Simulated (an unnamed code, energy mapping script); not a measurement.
# CrTe in the zinc-blende structure: energy mapping under LDA

Aim: the exchange couplings of CrTe in the zinc-blende structure from the energies of a few collinear orders, and the ordering temperature that they give.

Program: the unnamed code. Level of theory: LDA; plane waves, collinear spin, no spin–orbit coupling. Results are calculated unless marked as measured.

In doubt: warnings of the run leave room for a lower electronic state (steps 3, 5, 7), so energies may not be the lowest and differences between runs may mislead.

## Step 1: The structure

Symmetry: F-43m, No. 216, cubic system. Conventional cell: a = 6.374 Å, b = 6.374 Å, c = 6.374 Å, α = 90.00°, β = 90.00°, γ = 90.00°. Cr has 4 Te at 2.76 Å nearest. Nearest to Te lie 4 Cr at 2.76 Å. zincblende prototype, lattice guessed from radii. Farther neighbours and most contacts between anions are not listed.

This cell was built for the study (zincblende prototype, lattice guessed from radii), not taken from an experiment; the compound need not form in this structure.

The cell was relaxed beforehand in the unnamed code under PBE with U = 3.5 eV on Cr d, ortho-atomic projectors, from parallel moments.

No correction acts on the open shell here, which makes this the cheap baseline.

## Step 2: Parallel start in cell A (4 atoms)

Each cell gets its own parallel run on the same mesh, so that most of the mesh error cancels in the differences.

Contents of input.yaml:

```yaml
crystal:
  lattice:
    - [0.0, -3.18706341, -3.18706341]
    - [-3.18706341, 0.0, -3.18706341]
    - [3.18706341, 3.18706341, -6.37412682]
  atoms:
    - { symbol: Cr, position: [0.5, 0.5, 0.5], spin: 3.0 }
    - { symbol: Cr, position: [0.0, 0.0, 0.0], spin: 3.0 }
    - { symbol: Te, position: [0.125, 0.125, 0.625] }
    - { symbol: Te, position: [0.625, 0.625, 0.125] }
magnetization:
  spin_polarized: true
kpoints:
  mp_grid: { grid: [9, 9, 9] }
hamiltonian:
  xc: lda
scf:
  occupations: { method: fermi_dirac, width: 0.05 }
output:
  eigenvalues: true
```

On the command line:

```console
> dft run input.yaml --threads 4 --pin off --max-ram 8192MiB --backend cpu --events-out ev --progress --plain --runs-dir out
```

Numbers of over 12 decimals in the logs are rounded to 6 here.

What it wrote:

```text
Engine: dft, x86_64-unknown-linux-gnu
Pseudopotentials: kind: paw
Pseudopotential: Cr, paw, valence charge 14, recommended cutoff 420 eV (normal), Cr.paw
Pseudopotential: Te, paw, valence charge 16, recommended cutoff 420 eV (normal), Te.paw
Functional definition: SPW92
  exchange = slater_x
  correlation = pw_c
Crystal: 4 atoms, lattice volume = 129.489 Å³
Basis set: ecut = 420 eV, 2503 PW (Γ)
Bands: 40, of which v1, the nominal top of the filled ones, is band 30 counted from 1 (29 counted from 0)
Symmetry: 12 space group operations
Space group: F-43m (ITA 216), of the structure as read, at distance tolerance 5.1e-5 Å
Magnetic group: BNS 216.74 (UNI 1576), of the structure as read, at distance tolerance 5.1e-5 Å
k-points: 85 of 729 (time reversal used)
Non-local potential: Cr, projectors of the file, l = 0: 3, l = 1: 2, l = 2: 3, l = 3: 1
Non-local potential: Te, projectors of the file, l = 0: 2, l = 1: 2, l = 2: 2, l = 3: 2
PAW form: soft (Blöchl's): semilocal exchange-correlation on the pseudo side does not see the compensation charge
PAW frozen core: Cr, regenerated for the run's functional, and the local potential with it (the file was generated under x = pbe(κ = 0.804, μ = 0.219515), c = pbe(β = 0.066725))
PAW frozen core: Te, regenerated for the run's functional, and the local potential with it (the file was generated under x = pbe(κ = 0.804, μ = 0.219515), c = pbe(β = 0.066725))
PAW one-centre angular grid: Cr, 590 points (default); XC on 64 Gauss nodes
PAW one-centre angular grid: Te, 590 points (default); XC on 64 Gauss nodes
Initial density: superposition of atomic densities (chi_scale 0.1, normalization cell)
Starting moments: Σ|m| = 6 μB on 2 of 4 sites
Initial wavefunctions: pseudopotential atomic-orbital guess
Functional: x = slater, c = lda
SCF iter   1: F=—  HF=-20298.771584 eV  |F-HF|=—  |Δ(HF+E_count)|=         —  Δρ=5.94e-2 (↑1.44e-2 ↓5.94e-2)  dr2=5.19e0  dr2_m=1.26e0  M=8.000 μB ∫|m|=8.209 μB  β_m=0.30  ethr=3.10e-3  ⟨swp⟩=6.6  Hψ=27031  notcnv=0
Mixer restart at iter 1: flushing history
preconditioner: auto → Kerker (q_TF=auto, 2.400 Å⁻¹)  [metal: Δε(μ)=0.015 eV  Ē_g=6.668 eV  σ=0.050 eV  W_gap=0.08  n_scr=28 (ndim 8)  ℏωp=16.0 eV  f_vac=0.056  D(μ)=3.26/eV (n_scr^D=22)]
spin=Collinear: Kerker preconditioning applied to the charge; magnetization (m = ρ↑ − ρ↓) channel mixes plain (no charge-response kernel on spin).
SCF iter   2: F=—  HF=-20298.491865 eV  |F-HF|=—  |Δ(HF+E_count)|=   2.80e-1  Δρ=4.19e-2 (↑2.33e-2 ↓4.19e-2)  dr2=1.33e0  dr2_m=1.17e0  M=8.000 μB ∫|m|=8.347 μB  β_m=0.57  ethr=3.10e-3  ⟨swp⟩=2.7  Hψ=10835  notcnv=0  defer=280
SCF iter   3: F=—  HF=-20298.160887 eV  |F-HF|=—  |Δ(HF+E_count)|=   3.31e-1  Δρ=1.06e-2 (↑4.16e-3 ↓1.06e-2)  dr2=1.63e-1  dr2_m=5.24e-2  M=8.000 μB ∫|m|=8.524 μB  β_m=0.61  ethr=2.22e-3  ⟨swp⟩=2.0  Hψ=9409  notcnv=0  defer=280
SCF iter   4: F=—  HF=-20298.117773 eV  |F-HF|=—  |Δ(HF+E_count)|=         —  Δρ=2.36e-3 (↑2.36e-3 ↓1.37e-3)  dr2=1.56e-2  dr2_m=9.64e-4  M=8.000 μB ∫|m|=8.631 μB  β_m=0.61  ethr=2.72e-4  ⟨swp⟩=2.6  Hψ=10276  notcnv=0  defer=284
Mixer restart at iter 4: flushing history
SCF iter   5: F=—  HF=-20298.130270 eV  |F-HF|=—  |Δ(HF+E_count)|=   1.25e-2  Δρ=8.53e-4 (↑8.53e-4 ↓8.49e-4)  dr2=5.44e-3  dr2_m=6.17e-5  M=8.000 μB ∫|m|=8.637 μB  β_m=0.80  ethr=2.61e-5  ⟨swp⟩=2.0  Hψ=8917  notcnv=0  defer=284
SCF iter   6: F=—  HF=-20298.134386 eV  |F-HF|=—  |Δ(HF+E_count)|=   4.12e-3  Δρ=3.68e-4 (↑3.68e-4 ↓3.37e-4)  dr2=1.49e-3  dr2_m=1.89e-6  M=8.000 μB ∫|m|=8.646 μB  β_m=0.87  ethr=9.06e-6  ⟨swp⟩=1.8  Hψ=7697  notcnv=0  defer=284
SCF iter   7: F=—  HF=-20298.134135 eV  |F-HF|=—  |Δ(HF+E_count)|=   2.50e-4  Δρ=7.89e-4 (↑7.89e-4 ↓1.94e-4)  dr2=8.25e-4  dr2_m=1.35e-4  M=8.000 μB ∫|m|=8.641 μB  β_m=0.84  ethr=2.49e-6  ⟨swp⟩=2.1  Hψ=12106  notcnv=0  defer=284
SCF iter   8: F=—  HF=-20298.134315 eV  |F-HF|=—  |Δ(HF+E_count)|=   1.80e-4  Δρ=2.49e-4 (↑2.49e-4 ↓8.50e-5)  dr2=1.30e-4  dr2_m=1.18e-5  M=8.000 μB ∫|m|=8.642 μB  β_m=0.92  ethr=1.38e-6  ⟨swp⟩=2.3  Hψ=9654  notcnv=0  defer=284
SCF iter   9: F=—  HF=-20298.134328 eV  |F-HF|=—  |Δ(HF+E_count)|=   1.24e-5  Δρ=6.12e-5 (↑6.12e-5 ↓3.07e-5)  dr2=1.25e-5  dr2_m=5.88e-7  M=8.000 μB ∫|m|=8.642 μB  β_m=0.85  ethr=2.17e-7  ⟨swp⟩=2.4  Hψ=10151  notcnv=0  defer=284
SCF iter  10: F=—  HF=-20298.134328 eV  |F-HF|=—  |Δ(HF+E_count)|=   7.38e-7  Δρ=1.02e-5 (↑1.02e-5 ↓8.00e-6)  dr2=5.37e-7  dr2_m=6.95e-9  M=8.000 μB ∫|m|=8.642 μB  β_m=0.92  ethr=2.08e-8  ⟨swp⟩=2.6  Hψ=11234  notcnv=0  defer=284
SCF iter  11: F=—  HF=-20298.134329 eV  |F-HF|=—  |Δ(HF+E_count)|=   3.57e-7  Δρ=4.48e-6 (↑4.48e-6 ↓2.38e-6)  dr2=8.24e-8  dr2_m=1.99e-9  M=8.000 μB ∫|m|=8.642 μB  β_m=0.96  ethr=8.96e-10  ⟨swp⟩=2.0  Hψ=8484  notcnv=0  defer=284
SCF iter  12: F=-20298.134329 eV  HF=-20298.134329 eV  |F-HF|=5.10e-9  |Δ(HF+E_count)|=   2.03e-8  Δρ=1.50e-6 (↑1.50e-6 ↓8.41e-7)  dr2=1.29e-8  dr2_m=2.25e-10  M=8.000 μB ∫|m|=8.642 μB  ethr=1.37e-10  ⟨swp⟩=4.8  Hψ=19355  notcnv=0
SCF 1 converged in 12 iterations: F = -20298.134329 eV  dr2 = 1.29e-8
  greatest PAW one-centre occupation: 1.000 electrons in one spin orbital (limit 2), on the Cr atom at site 1 (counted from 0), in its partial waves of l = 0
the search or the solves at the SCF's close seem to have found levels that the self-consistency loop had missed (the run counts 1). By its estimate they hold under 1e-12 electrons; where the run keeps them, the occupations were computed again with them
SCF converged after 12 iterations
Magnetization: 8.0000 μB (34.0000 up, 26.0000 down)
Absolute magnetization: 8.6486 μB (∫|ρ↑−ρ↓|, with the PAW one-centre terms)
Spin contamination: 0.1920 ħ² per cell (⟨S²⟩ above its minimum at these occupations)
Per-site moments (μB) at R_I (Å): [(3.647801, 1.138532), (3.647801, 1.138532), (-0.126377, 1.138532), (-0.126377, 1.138532)]
Free energy (F): -20298.134329 eV
Harris-Foulkes:  -20298.134329 eV  (|F-HF|=5.10e-9)
Internal energy: -20298.111580 eV  (E = F + TS)
E sigma→0 (E₀):  -20298.122954 eV
Entropy (-TS):   -0.022749 eV (-5.687 meV/atom)
Fermi energy:    6.680100 eV
--- Per-component energies (eV) ---
  E_band       = -1202.106978
  E_kinetic    = 1042.029708
  E_local      = -7182.384827  (includes V_loc(G=0)·N_el)
  E_nonlocal   = -428.185094
  E_hartree    = 3591.184287
  E_xc         = -516.002180
  E_vxc        = -553.925764  (∫ρ·V_xc dr)
  E_paw        = -11313.612435  (= ΣΔE_a)
  E_vpaw       = -1262.016359  (= ΣTr[D̂ρ^β])
  E_aug_tail   = 0.000269  (compensation charges beyond the density's cutoff)
  E_ewald      = -5493.228880
  E_core_change = 2.087572  (= ΣΔE_core)
  E_smearing   = -0.022749  (= −TS)
  E_closure    = 0.000000  (closes the sum)
  Σ components = -20298.134329   (vs F -20298.134329, Δ=0.00e0)
--- Band table (eV; the first three rows and the last of 170) ---
  k-point 0 ↑: bands = [... 26 lower, 5.4017, 5.4017, 5.4693, 5.4693, 5.5771, 7.1326, 7.1326, 8.0994, ... 6 higher]
  k-point 1 ↑: bands = [... 26 lower, 5.3993, 5.3993, 5.4609, 5.4609, 5.6186, 7.1637, 7.1637, 7.7395, ... 6 higher]
  k-point 2 ↑: bands = [... 26 lower, 5.3937, 5.3937, 5.4398, 5.4398, 5.7423, 7.2518, 7.2518, 7.3357, ... 6 higher]
  k-point 84 ↓: bands = [... 26 lower, 7.7420, 7.7470, 8.2215, 8.2661, 8.4200, 8.4653, 8.9016, 8.9019, ... 6 higher]
```

The job ended after 39 s (4 threads of Intel Xeon at 2.70GHz, shared host; peak memory 0.9 GiB).

In the SCF lines HF is the Harris–Foulkes energy and dr2 the Hartree energy of the density residual, in eV; the loop may stop once dr2 is under the threshold and the program's other checks hold. Hψ counts applications of the Hamiltonian.

Spin moment in the sphere by atom:

```
atom  spin moment in the sphere (μB)
 Cr1                            3.65
 Cr2                            3.65
 Te3                           -0.13
 Te4                           -0.13
```

The run ends ferromagnetic.

## Step 3: Order 2: compensated +−, cell A of 4 atoms

This order reverses 6 of the 12 neighbours at 4.51 Å, 6 of the 6 neighbours at 6.37 Å and 12 of the 24 neighbours at 7.81 Å, counted for an average magnetic atom.

input.yaml, as its differences from that of step 2:

```diff
@@ -7,3 +7,3 @@
     - { symbol: Cr, position: [0.5, 0.5, 0.5], spin: 3.0 }
-    - { symbol: Cr, position: [0.0, 0.0, 0.0], spin: 3.0 }
+    - { symbol: Cr, position: [0.0, 0.0, 0.0], spin: -3.0 }
     - { symbol: Te, position: [0.125, 0.125, 0.625] }
```

What it wrote:

```text
[...]
Crystal: 4 atoms, lattice volume = 129.489 Å³
Basis set: ecut = 420 eV, 2503 PW (Γ)
Bands: 40, of which v1, the nominal top of the filled ones, is band 30 counted from 1 (29 counted from 0)
Symmetry: 6 space group operations
[...]
k-points: 85 of 729 (time reversal used)
[...]
Starting moments: Σ|m| = 6 μB on 2 of 4 sites
Starting magnetic order: antiferromagnet; a translation exchanges its spin sublattices: spin-degenerate at every k-point
[...]
SCF iter   1: F=—  HF=-20298.478139 eV  |F-HF|=—  |Δ(HF+E_count)|=         —  Δρ=3.94e-2 (↑3.94e-2 ↓3.94e-2)  dr2=5.80e0  dr2_m=7.71e-1  M=0.000 μB ∫|m|=7.529 μB  β_m=0.30  ethr=3.10e-3  ⟨swp⟩=6.2  Hψ=13591  notcnv=0
[...]
SCF iter  12: F=-20297.854659 eV  HF=-20297.854659 eV  |F-HF|=1.22e-8  |Δ(HF+E_count)|=   1.32e-8  Δρ=1.63e-6 (↑1.63e-6 ↓1.63e-6)  dr2=1.91e-8  dr2_m=5.87e-10  M=0.000 μB ∫|m|=8.151 μB  ethr=7.09e-11  ⟨swp⟩=8.6  Hψ=11569  notcnv=0
SCF 1 converged in 12 iterations: F = -20297.854659 eV  dr2 = 1.91e-8
[...]
WARN: an SCF from ferromagnetic starting moments (-3.58, -3.58, 0.00, 0.00 Bohr magnetons, atom by atom) was not made, by what the run has read of turns of its moments that order reads lower: the deck asks for what bars it, or types moments that do (magnetization.spin_polarized, in the input reference, names some of the keys), or the run goes by scf.lower_state_search: light, the default, which as a rule tries one only behind a close that has lost an order of both signs, or on which an open d or half-filled 4f shell of a PAW file has lost a moment that was set nearer to Hund's than to what is left; [rest of the remark cut]
SCF converged after 12 iterations
Magnetization: 0.0000 μB (30.0000 up, 30.0000 down)
Absolute magnetization: 8.1581 μB (∫|ρ↑−ρ↓|, with the PAW one-centre terms)
[...]
Per-site moments (μB) at R_I (Å): [(3.506427, 1.138532), (-3.506427, 1.138532), (-0.088589, 1.138532), (0.088589, 1.138532)]
Free energy (F): -20297.854659 eV
[...]
Internal energy: -20297.807765 eV  (E = F + TS)
E sigma→0 (E₀):  -20297.831212 eV
Entropy (-TS):   -0.046894 eV (-11.724 meV/atom)
Fermi energy:    6.470135 eV
[...]
--- Band table (eV; the first three rows and the last of 170) ---
  k-point 0 ↑: bands = [... 26 lower, 5.5439, 5.5439, 6.6308, 7.3873, 7.3873, 8.3658, 8.3658, 8.3663, ... 6 higher]
  k-point 1 ↑: bands = [... 26 lower, 5.5373, 5.5373, 6.6037, 7.3847, 7.3847, 8.3776, 8.3776, 8.4370, ... 6 higher]
  k-point 2 ↑: bands = [... 26 lower, 5.5204, 5.5204, 6.5498, 7.3782, 7.3782, 8.4081, 8.4081, 8.5945, ... 6 higher]
  k-point 84 ↓: bands = [... 26 lower, 5.2455, 5.6441, 5.8647, 5.9960, 6.0917, 7.7564, 8.1850, 8.4961, ... 6 higher]
```

The job ended after 24 s (4 threads; peak memory 0.83 GiB; 84 s of CPU time).

Spin moment in the sphere by atom:

```csv
atom,spin moment in the sphere (μB)
Cr1,3.51
Cr2,-3.51
Te3,-0.09
Te4,0.09
```

The run ends antiferromagnetic, 145.87 meV a magnetic atom above the parallel order of its cell (energies taken at zero occupation width, not the printed F).

## Step 4: Parallel start in cell B (4 atoms)

The parallel order again, as the reference for this cell.

This run holds the same structure in another cell (c 7.807 → 6.374 Å, α 73.2 → 90.0°, β 73.2 → 90.0°, γ 60.0 → 90.0°).

input.yaml, the sections that differ from step 3:

```yaml
crystal:
  lattice:
    - [0.0, -3.18706341, -3.18706341]
    - [0.0, 3.18706341, -3.18706341]
    - [6.37412682, 0.0, 0.0]
  atoms:
    - { symbol: Cr, position: [0.5, 0.5, 0.5], spin: 3.0 }
    - { symbol: Cr, position: [0.0, 0.0, 0.0], spin: 3.0 }
    - { symbol: Te, position: [0.0, 0.5, 0.75] }
    - { symbol: Te, position: [0.5, 0.0, 0.25] }
kpoints:
  mp_grid: { grid: [8, 8, 6] }
# magnetization, hamiltonian, scf, output: as in step 3
```

What it wrote:

```text
[...]
Crystal: 4 atoms, lattice volume = 129.489 Å³
Basis set: ecut = 420 eV, 2509 PW (Γ)
Bands: 40, of which v1, the nominal top of the filled ones, is band 30 counted from 1 (29 counted from 0)
Symmetry: 16 space group operations
[...]
k-points: 60 of 384 (time reversal used)
[...]
Starting moments: Σ|m| = 6 μB on 2 of 4 sites
[...]
k-point 0 ↑: bands = [... 26 lower, 5.3083, 5.4007, 5.4023, 5.5447, 5.5455, 5.9993, 5.9993, 8.0993, ... 6 higher]
  k-point 1 ↑: bands = [... 26 lower, 5.2281, 5.3772, 5.4117, 5.5350, 5.7752, 6.1184, 6.1184, 7.5515, ... 6 higher]
  k-point 2 ↑: bands = [... 26 lower, 5.1982, 5.3155, 5.4374, 5.5086, 6.1990, 6.4457, 6.4457, 7.0978, ... 6 higher]
  k-point 59 ↓: bands = [... 26 lower, 7.5716, 7.5716, 8.1624, 8.1624, 8.5384, 8.5384, 8.7791, 8.7791, ... 6 higher]
[key lines of the parts left out:]
SCF converged after 12 iterations
Magnetization: 8.0000 μB (34.0000 up, 26.0000 down)
Free energy (F): -20298.133301 eV
Fermi energy:    6.674398 eV
```

The job ended after 21 s (4 threads; peak memory 0.73 GiB; 69 s of CPU time).

The run ends ferromagnetic. For each magnetic atom its energy differs from the parallel run of the first cell by 0.86 meV, an error that one common reference would have brought in.

## Step 5: Run 4 (compensated +−; cell B, 4 atoms)

This order reverses 8 of the 12 neighbours at 4.51 Å, 0 of the 6 neighbours at 6.37 Å and 16 of the 24 neighbours at 7.81 Å, counted for an average magnetic atom.

input.yaml, as its differences from that of step 4:

```diff
@@ -7,3 +7,3 @@
     - { symbol: Cr, position: [0.5, 0.5, 0.5], spin: 3.0 }
-    - { symbol: Cr, position: [0.0, 0.0, 0.0], spin: 3.0 }
+    - { symbol: Cr, position: [0.0, 0.0, 0.0], spin: -3.0 }
     - { symbol: Te, position: [0.0, 0.5, 0.75] }
```

What it wrote:

```text
[...]
Crystal: 4 atoms, lattice volume = 129.489 Å³
Basis set: ecut = 420 eV, 2509 PW (Γ)
Bands: 40, of which v1, the nominal top of the filled ones, is band 30 counted from 1 (29 counted from 0)
Symmetry: 8 space group operations
[...]
k-points: 60 of 384 (time reversal used)
[...]
Starting moments: Σ|m| = 6 μB on 2 of 4 sites
[...]
k-point 0 ↑: bands = [... 26 lower, 5.4530, 5.4585, 6.2884, 6.8337, 6.8337, 7.9280, 8.4128, 8.4473, ... 6 higher]
  k-point 1 ↑: bands = [... 26 lower, 5.4385, 5.4590, 6.2924, 6.8633, 6.8633, 8.0076, 8.4116, 8.4705, ... 6 higher]
  k-point 2 ↑: bands = [... 26 lower, 5.4092, 5.4600, 6.3275, 6.9291, 6.9291, 8.1639, 8.4093, 8.6021, ... 6 higher]
  k-point 59 ↓: bands = [... 26 lower, 5.4805, 5.4805, 5.4825, 5.6927, 6.0011, 8.0140, 8.0140, 8.3581, ... 6 higher]
[key lines of the parts left out:]
SCF converged after 14 iterations
Magnetization: 0.0000 μB (30.0000 up, 30.0000 down)
Free energy (F): -20297.745874 eV
Fermi energy:    6.433732 eV
```

Wall time 25 s (4 threads); peak memory 0.75 GiB.

The run ends antiferromagnetic, 199.11 meV a magnetic atom above the parallel order of its cell (energies taken at zero occupation width, not the printed F).

## Step 6: Run 5 (parallel; cell C, 6 atoms)

A new cell needs its own zero of energy.

Contents of input.yaml:

```yaml
crystal:
  lattice:
    - [0.0, 3.18706341, 3.18706341]
    - [-3.18706341, 0.0, -3.18706341]
    - [-6.37412682, -6.37412682, 6.37412682]
  atoms:
    - { symbol: Cr, position: [0.0, 0.0, 0.0], spin: 3.0 }
    - { symbol: Cr, position: [0.333333333, 0.666666667, 0.666666667], spin: 3.0 }
    - { symbol: Cr, position: [0.666666667, 0.333333333, 0.333333333], spin: 3.0 }
    - { symbol: Te, position: [0.333333333, 0.666666667, 0.916666667] }
    - { symbol: Te, position: [0.666666667, 0.333333333, 0.583333333] }
    - { symbol: Te, position: [0.0, 0.0, 0.25] }
magnetization:
  spin_polarized: true
kpoints:
  mp_grid: { grid: [9, 9, 4] }
hamiltonian:
  xc: lda
scf:
  occupations: { method: fermi_dirac, width: 0.05 }
output:
  eigenvalues: true
```

What it wrote:

```text
[...]
Crystal: 6 atoms, lattice volume = 194.233 Å³
Basis set: ecut = 420 eV, 3787 PW (Γ)
Bands: 60, of which v1, the nominal top of the filled ones, is band 45 counted from 1 (44 counted from 0)
Symmetry: 18 space group operations
[...]
k-points: 43 of 324 (time reversal used)
[...]
Starting moments: Σ|m| = 9 μB on 3 of 6 sites
[...]
k-point 0 ↑: bands = [... 41 lower, 5.4154, 5.4154, 5.4154, 5.4154, 5.9447, 5.9447, 7.3834, 7.3834, ... 11 higher]
  k-point 1 ↑: bands = [... 41 lower, 5.3963, 5.3963, 5.4512, 5.4512, 5.6701, 6.3810, 7.2009, 7.2009, ... 11 higher]
  k-point 2 ↑: bands = [... 41 lower, 5.3880, 5.3880, 5.4692, 5.4692, 5.5769, 6.9344, 6.9344, 7.1321, ... 11 higher]
  k-point 42 ↓: bands = [... 41 lower, 7.7389, 8.2051, 8.2051, 8.2051, 8.4812, 8.4812, 8.4812, 8.9011, ... 11 higher]
[key lines of the parts left out:]
SCF converged after 11 iterations
Magnetization: 12.0000 μB (51.0000 up, 39.0000 down)
Free energy (F): -30447.202434 eV
Fermi energy:    6.675294 eV
```

Wall time 41 s (4 threads); peak memory 1 GiB; 2.5 min of CPU time.

The run ends ferromagnetic. For each magnetic atom its energy differs from the parallel run of the first cell by -0.38 meV, an error that one common reference would have brought in.

## Step 7: Uncompensated ++− start in cell C (6 atoms)

This order reverses 4 of the 12 neighbours at 4.51 Å, 4 of the 6 neighbours at 6.37 Å and 12 of the 24 neighbours at 7.81 Å, counted for an average magnetic atom.

input.yaml, as its differences from that of step 6:

```diff
@@ -8,3 +8,3 @@
     - { symbol: Cr, position: [0.333333333, 0.666666667, 0.666666667], spin: 3.0 }
-    - { symbol: Cr, position: [0.666666667, 0.333333333, 0.333333333], spin: 3.0 }
+    - { symbol: Cr, position: [0.666666667, 0.333333333, 0.333333333], spin: -3.0 }
     - { symbol: Te, position: [0.333333333, 0.666666667, 0.916666667] }
```

What it wrote:

```text
[...]
Crystal: 6 atoms, lattice volume = 194.233 Å³
Basis set: ecut = 420 eV, 3787 PW (Γ)
Bands: 60, of which v1, the nominal top of the filled ones, is band 45 counted from 1 (44 counted from 0)
Symmetry: 6 space group operations
[...]
k-points: 43 of 324 (time reversal used)
[...]
Starting moments: Σ|m| = 9 μB on 3 of 6 sites
[...]
k-point 0 ↑: bands = [... 41 lower, 5.5061, 5.5061, 5.9507, 7.1752, 7.2437, 7.2437, 7.7267, 7.7267, ... 11 higher]
  k-point 1 ↑: bands = [... 41 lower, 5.5130, 5.5130, 5.9679, 7.0896, 7.2451, 7.2451, 7.7133, 7.7133, ... 11 higher]
  k-point 2 ↑: bands = [... 41 lower, 5.5196, 5.5196, 5.9843, 7.0205, 7.2466, 7.2466, 7.7002, 7.7002, ... 11 higher]
  k-point 42 ↓: bands = [... 41 lower, 5.9583, 5.9836, 6.1342, 7.6627, 7.7887, 8.0310, 8.2248, 8.3170, ... 11 higher]
[key lines of the parts left out:]
SCF converged after 16 iterations
Magnetization: 3.8522 μB (46.9261 up, 43.0739 down)
Free energy (F): -30446.946790 eV
Fermi energy:    6.551240 eV
```

Elapsed: 54 s, on 4 threads; peak memory 1 GiB; 3.4 min of CPU time.

The run ends ferrimagnetic, 88.38 meV a magnetic atom above the parallel order of its cell (energies taken at zero occupation width, not the printed F).

(Continued in part 2 of 2.)

[Logs and program files are shortened in this print: banners, set-up blocks, solver, clock and traceback lines can be left out without a mark of their own.]

[Logs are printed without paths, hosts, clocks, repeated set-up lines and the standing remarks that a program may print on its own settings, such as how far it seeks lower states.]

[Hosts, paths, dates, database ids (printed as entryN), source tags and the programs' standing remarks are cut or masked in the printed files.]

[Where a cell is said to come from a database of computed structures, the database is the Materials Project.]
